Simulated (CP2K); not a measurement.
## Near-edge X-ray absorption of trifluoroethanol by TDDFT

Where do the core excitations of trifluoroethanol lie (C K edge), and which settings decide that?

Calculated with CP2K 2026.2; linear-response TDDFT with core-valence separation, all-electron GAPW.

Most raw output is cut from this account.

## 1. Starting point

Bond lengths: O1–C2 1.435 Å, C2–C3 1.527 Å, C3–F4 1.354 Å, C3–F5 1.351 Å, C3–F6 1.349 Å, O1–H7 0.976 Å, C2–H8 1.094 Å, C2–H9 1.094 Å. Angles: O1–C2–C3 113.9°, O1–C2–H8 107.7°, O1–C2–H9 107.3°, C3–C2–H8 110.1°, C3–C2–H9 109.7°, H8–C2–H9 107.9°, C2–O1–H7 107.5°, C2–C3–F4 110.2°, C2–C3–F5 111.1°, C2–C3–F6 111.9°, F4–C3–F5 107.7°, F4–C3–F6 107.8°, F5–C3–F6 108.0°.

## 2. Relaxing the start structure

The start structure is a rough guess, built from the bonding pattern.

run.inp

```
&GLOBAL
  PROJECT mol
  RUN_TYPE GEO_OPT
  PRINT_LEVEL LOW
  PREFERRED_DIAG_LIBRARY SCALAPACK
&END GLOBAL
&MOTION
  &GEO_OPT
    OPTIMIZER BFGS
    MAX_ITER 60
    MAX_FORCE 6.0E-4
    MAX_DR 6.0E-3
    RMS_DR 3.0E-3
  &END GEO_OPT
&END MOTION
&FORCE_EVAL
  &DFT
    BASIS_SET_FILE_NAME BASIS_MOLOPT_UZH
    POTENTIAL_FILE_NAME POTENTIAL_UZH
    CHARGE 0
    &MGRID
      CUTOFF 320
      REL_CUTOFF 40
    &END MGRID
    &SCF
      EPS_SCF 1.0E-6
      MAX_SCF 60
    &END SCF
    &XC
      &XC_FUNCTIONAL PBE
      &END XC_FUNCTIONAL
    &END XC
  &END DFT
  &SUBSYS
    &CELL
      ABC 11 11 11
      PERIODIC XYZ
    &END CELL
    &TOPOLOGY
      &CENTER_COORDINATES
      &END CENTER_COORDINATES
    &END TOPOLOGY
    &COORD
      O    -1.638000   -0.216400    0.175400
      C    -0.398700    0.483100    0.363400
      C     0.823900   -0.280100   -0.140000
      F     0.658500   -0.623900   -1.439200
      F     1.939100    0.477000   -0.053700
      F     1.034300   -1.412400    0.562800
      H    -1.643700   -0.561500   -0.737200
      H    -0.295100    0.695000    1.431600
      H    -0.480400    1.439100   -0.163100
    &END COORD
    &KIND O
      BASIS_SET TZV2P-MOLOPT-PBE-GTH-q6
      POTENTIAL GTH-PBE-q6
    &END KIND
    &KIND C
      BASIS_SET TZV2P-MOLOPT-PBE-GTH-q4
      POTENTIAL GTH-PBE-q4
    &END KIND
    &KIND F
      BASIS_SET TZV2P-MOLOPT-PBE-GTH-q7
      POTENTIAL GTH-PBE-q7
    &END KIND
    &KIND H
      BASIS_SET TZV2P-MOLOPT-PBE-GTH-q1
      POTENTIAL GTH-PBE-q1
    &END KIND
  &END SUBSYS
&END FORCE_EVAL
```

The run is started by

```sh
$ OMP_NUM_THREADS=2 cp2k.psmp -i run.inp -o run.out
```

Elapsed: 4.8 min, on 2 threads of Arm Neoverse V2, shared host; peak memory 0.76 GiB; 8.1 min of CPU time.

The optimisation converged. Bond lengths (Å): O1–C2 1.421, C2–C3 1.528, C3–F4 1.379, C3–F5 1.372, C3–F6 1.361, O–H 0.974, C–H 1.097 to 1.103.

## 3. C K edge, PBEh(45%), aug-cc-pVDZ

One atom of each bonding pattern is excited: C2 (bonded to C, O and 2 H) and C3 (bonded to C and 3 F).

run.inp

```
&GLOBAL
  PROJECT mol
  RUN_TYPE ENERGY
  PRINT_LEVEL LOW
  PREFERRED_DIAG_LIBRARY SCALAPACK
&END GLOBAL
&FORCE_EVAL
  &DFT
    BASIS_SET_FILE_NAME EMSL_BASIS_SETS
    POTENTIAL_FILE_NAME POTENTIAL
    AUTO_BASIS RI_XAS MEDIUM
    CHARGE 0
    &MGRID
      CUTOFF 300
      REL_CUTOFF 50
      NGRIDS 5
    &END MGRID
    &QS
      METHOD GAPW
    &END QS
    &POISSON
      PERIODIC NONE
      PSOLVER WAVELET
    &END POISSON
    &SCF
      SCF_GUESS ATOMIC
      EPS_SCF 1.0E-07
      MAX_SCF 60
    &END SCF
    &XC
      &XC_FUNCTIONAL
        &HYB_GGA_XC_PBEH
          _BETA 0.45
        &END HYB_GGA_XC_PBEH
      &END XC_FUNCTIONAL
      &HF
        FRACTION 0.45
        &MEMORY
          MAX_MEMORY 3600
        &END MEMORY
      &END HF
    &END XC
    &XAS_TDP
      &DONOR_STATES
        DEFINE_EXCITED BY_INDEX
        ATOM_LIST 2 3
        STATE_TYPES 1s 1s
        N_SEARCH 6
        LOCALIZE
      &END DONOR_STATES
      TAMM_DANCOFF T
      N_EXCITED 30
      GRID C 150 200
      &KERNEL
        RI_REGION 3
        &XC_FUNCTIONAL
          &HYB_GGA_XC_PBEH
            _BETA 0.45
          &END HYB_GGA_XC_PBEH
        &END XC_FUNCTIONAL
        &EXACT_EXCHANGE
          FRACTION 0.45
        &END EXACT_EXCHANGE
      &END KERNEL
    &END XAS_TDP
    &LOCALIZE
    &END LOCALIZE
  &END DFT
  &SUBSYS
    &CELL
      ABC 12 12 12
      PERIODIC NONE
    &END CELL
    &TOPOLOGY
      &CENTER_COORDINATES
      &END CENTER_COORDINATES
    &END TOPOLOGY
    &COORD
      O    -1.614983   -0.261800    0.181591
      C    -0.408841    0.467738    0.361435
      C     0.819714   -0.295453   -0.132196
      F     0.675814   -0.626864   -1.462725
      F     1.951342    0.469613   -0.004700
      F     1.039385   -1.453476    0.547779
      H    -1.754122   -0.383547   -0.774648
      H    -0.291643    0.641264    1.438069
      H    -0.416665    1.442526   -0.154605
    &END COORD
    &KIND O
      BASIS_SET aug-cc-pVDZ
      POTENTIAL ALL
    &END KIND
    &KIND C
      BASIS_SET aug-cc-pVDZ
      POTENTIAL ALL
    &END KIND
    &KIND F
      BASIS_SET aug-cc-pVDZ
      POTENTIAL ALL
    &END KIND
    &KIND H
      BASIS_SET aug-cc-pVDZ
      POTENTIAL ALL
    &END KIND
  &END SUBSYS
&END FORCE_EVAL
```

Wall time 45 s (2 threads); peak memory 1.5 GiB; 78 s of CPU time.

165 basis functions. The leading line of an atom is its first one with 35 % of the strongest within 2.5 eV of its lowest line over the strength cut. The first lines with a strength over 0.0015, states within 0.01 eV together:

| atom | energy (eV) | states | strength, one atom |
| --- | --- | --- | --- |
| C2 (bonded to C, O and 2 H) | 285.36 | 1 | 0.0292 |
|  | 286.35 | 1 | 0.0157 |
|  | 286.52 | 1 | 0.0258 |
|  | 287.47 | 1 | 0.0052 |
|  | 287.97 | 1 | 0.0141 |
|  | 288.21 | 1 | 0.0028 |
|  | 288.32 | 1 | 0.0114 |
| C3 (bonded to C and 3 F) | 289.69 | 1 | 0.0796 |
|  | 290.01 | 1 | 0.0884 |
|  | 291.36 | 1 | 0.0214 |
|  | 292.11 | 1 | 0.0331 |
|  | 292.21 | 1 | 0.0061 |
|  | 292.65 | 1 | 0.0029 |
|  | 293.19 | 1 | 0.0158 |

On this uncorrected scale the thresholds (GW2X ionisation energy less its shift, from the run below) lie at C2 288.4 and C3 293.3 eV; lines above them are discretised continuum.

Broadened with Gaussians of full width 0.5 eV, alike atoms added (oscillator strength per eV; rows of zeros left out):

| E (eV) | sum | C2 | C3 |
| --- | --- | --- | --- |
| 284.75 | 0.001 | 0.001 | 0.000 |
| 285.00 | 0.013 | 0.013 | 0.000 |
| 285.25 | 0.048 | 0.048 | 0.000 |
| 285.50 | 0.044 | 0.044 | 0.000 |
| 285.75 | 0.011 | 0.011 | 0.000 |
| 286.00 | 0.011 | 0.011 | 0.000 |
| 286.25 | 0.048 | 0.048 | 0.000 |
| 286.50 | 0.071 | 0.071 | 0.000 |
| 286.75 | 0.033 | 0.033 | 0.000 |
| 287.00 | 0.005 | 0.005 | 0.000 |
| 287.25 | 0.006 | 0.006 | 0.000 |
| 287.50 | 0.012 | 0.012 | 0.000 |
| 287.75 | 0.020 | 0.020 | 0.000 |
| 288.00 | 0.037 | 0.037 | 0.000 |
| 288.25 | 0.037 | 0.037 | 0.000 |
| 288.50 | 0.018 | 0.018 | 0.000 |
| 288.75 | 0.007 | 0.007 | 0.000 |
| 289.00 | 0.024 | 0.023 | 0.001 |
| 289.25 | 0.060 | 0.043 | 0.018 |
| 289.50 | 0.153 | 0.044 | 0.109 |
| 289.75 | 0.257 | 0.034 | 0.223 |
| 290.00 | 0.237 | 0.019 | 0.218 |
| 290.25 | 0.116 | 0.024 | 0.092 |
| 290.50 | 0.040 | 0.028 | 0.012 |
| 290.75 | 0.030 | 0.029 | 0.001 |
| 291.00 | 0.028 | 0.018 | 0.010 |
| 291.25 | 0.042 | 0.007 | 0.035 |
| 291.50 | 0.037 | 0.004 | 0.033 |
| 291.75 | 0.031 | 0.007 | 0.024 |
| 292.00 | 0.070 | 0.008 | 0.062 |
| 292.25 | 0.071 | 0.009 | 0.062 |
| 292.50 | 0.029 | 0.009 | 0.020 |
| 292.75 | 0.016 | 0.006 | 0.009 |
| 293.00 | 0.028 | 0.007 | 0.021 |
| 293.25 | 0.037 | 0.007 | 0.030 |
| 293.50 | 0.021 | 0.006 | 0.015 |
| 293.75 | 0.031 | 0.018 | 0.012 |
| 294.00 | 0.038 | 0.022 | 0.016 |
| 294.25 | 0.035 | 0.021 | 0.014 |
| 294.50 | 0.052 | 0.035 | 0.016 |
| 294.75 | 0.048 | 0.027 | 0.021 |
| 295.00 | 0.037 | 0.017 | 0.021 |

## 4. GW2X correction, C K edge

Changed: GW2X switched on. The orbitals of the earlier run with this functional and basis are copied in, so most of the SCF is skipped.

Edit run.inp of step 3 so:

```diff
@@ -25,3 +25,3 @@
     &SCF
-      SCF_GUESS ATOMIC
+      SCF_GUESS RESTART
       EPS_SCF 1.0E-07
@@ -64,2 +64,4 @@
       &END KERNEL
+      &GW2X
+      &END GW2X
     &END XAS_TDP
```

Run time: 20 s. Hardware: 2 threads; peak memory 1.6 GiB.

The closing ENERGY line (-450.707 Ha) differs from the SCF total energy (-452.396 Ha); it is printed after the GW2X step and isn't used here.

Against PBEh(45%) in aug-cc-pVDZ, the leading lines move by +6.65 eV (C2, to 292.01) and +7.01 eV (C3, to 296.70).

| atom | GW2X shift (eV) | core ionisation energy (eV) | leading line (eV) | term value (eV) |
| --- | --- | --- | --- | --- |
| C2 | 6.65 | 295.09 | 292.01 | 3.08 |
| C3 | 7.01 | 300.32 | 296.70 | 3.62 |

## 5. Another basis, C K edge

Changed: basis from aug-cc-pVDZ to aug-pc-1.

Edit run.inp of step 3 so:

```diff
@@ -89,3 +89,3 @@
     &KIND O
-      BASIS_SET aug-cc-pVDZ
+      BASIS_SET aug-pc-1
       POTENTIAL ALL
@@ -93,3 +93,3 @@
     &KIND C
-      BASIS_SET aug-cc-pVDZ
+      BASIS_SET aug-pc-1
       POTENTIAL ALL
@@ -97,3 +97,3 @@
     &KIND F
-      BASIS_SET aug-cc-pVDZ
+      BASIS_SET aug-pc-1
       POTENTIAL ALL
@@ -101,3 +101,3 @@
     &KIND H
-      BASIS_SET aug-cc-pVDZ
+      BASIS_SET aug-pc-1
       POTENTIAL ALL
```

Run time: 44 s. Hardware: 2 threads; peak memory 1.6 GiB; 76 s of CPU time.

Against PBEh(45%) in aug-cc-pVDZ, the leading lines move by -0.25 eV (C2, to 285.11) and -0.20 eV (C3, to 289.49); the strength of C2's goes from 0.0292 to 0.0306.

| atom | energy (eV) | states | strength, one atom |
| --- | --- | --- | --- |
| C2 (bonded to C, O and 2 H) | 285.11 | 1 | 0.0306 |
|  | 286.09 | 1 | 0.0154 |
|  | 286.28 | 1 | 0.0274 |
|  | 287.18 | 1 | 0.0054 |
| C3 (bonded to C and 3 F) | 289.49 | 1 | 0.0829 |
|  | 289.81 | 1 | 0.0921 |
|  | 291.14 | 1 | 0.0221 |
|  | 291.89 | 1 | 0.0319 |

## 6. Full TDDFT, C K edge

Changed: the Tamm–Dancoff approximation dropped. The orbitals of the earlier run with this functional and basis are copied in, so most of the SCF is skipped.

Edit run.inp of step 3 so:

```diff
@@ -25,3 +25,3 @@
     &SCF
-      SCF_GUESS ATOMIC
+      SCF_GUESS RESTART
       EPS_SCF 1.0E-07
@@ -50,3 +50,3 @@
       &END DONOR_STATES
-      TAMM_DANCOFF T
+      TAMM_DANCOFF F
       N_EXCITED 30
```

Elapsed: 20 s, on 2 threads; peak memory 1.5 GiB.

Against PBEh(45%) in aug-cc-pVDZ, the leading lines stay where they were.

## 7. The C K edge level by level

| level | exact exchange (%) | C2 (eV) | C3 (eV) |
| --- | --- | --- | --- |
| PBEh(45%) | 45 | 285.36 | 289.69 |
| PBEh(45%) + GW2X | 45 | 292.01 | 296.70 |

Leading lines.

## 8. Summary of results

```
C 1s ionisation energy, PBEh(45%) + GW2X  : C2 295.09 and C3 300.32 eV
C K edge, leading lines, PBEh(45%) + GW2X : C2 292.01 eV and C3 296.70 eV
```

What this shows: At PBEh(45%) + GW2X the leading lines run from C2 (bonded to C, O and 2 H) to C3 (bonded to C and 3 F) over 4.69 eV. Lines are vertical, at one geometry, with no vibrational structure. GW2X ionisation energies and lines can be off by 1 to 2 eV either way, and a good line position may hide errors that cancel. These values hold no scalar relativity, about 0.1 eV for C 1s. Rydberg lines, and the discretised continuum above threshold, depend on the basis and the box.

[Logs are printed without paths, hosts, clocks, repeated set-up lines and the standing remarks that a program may print on its own settings, such as how far it seeks lower states.]

[Hosts, paths, dates, database ids (printed as entryN), source tags and the programs' standing remarks are cut or masked in the printed files.]
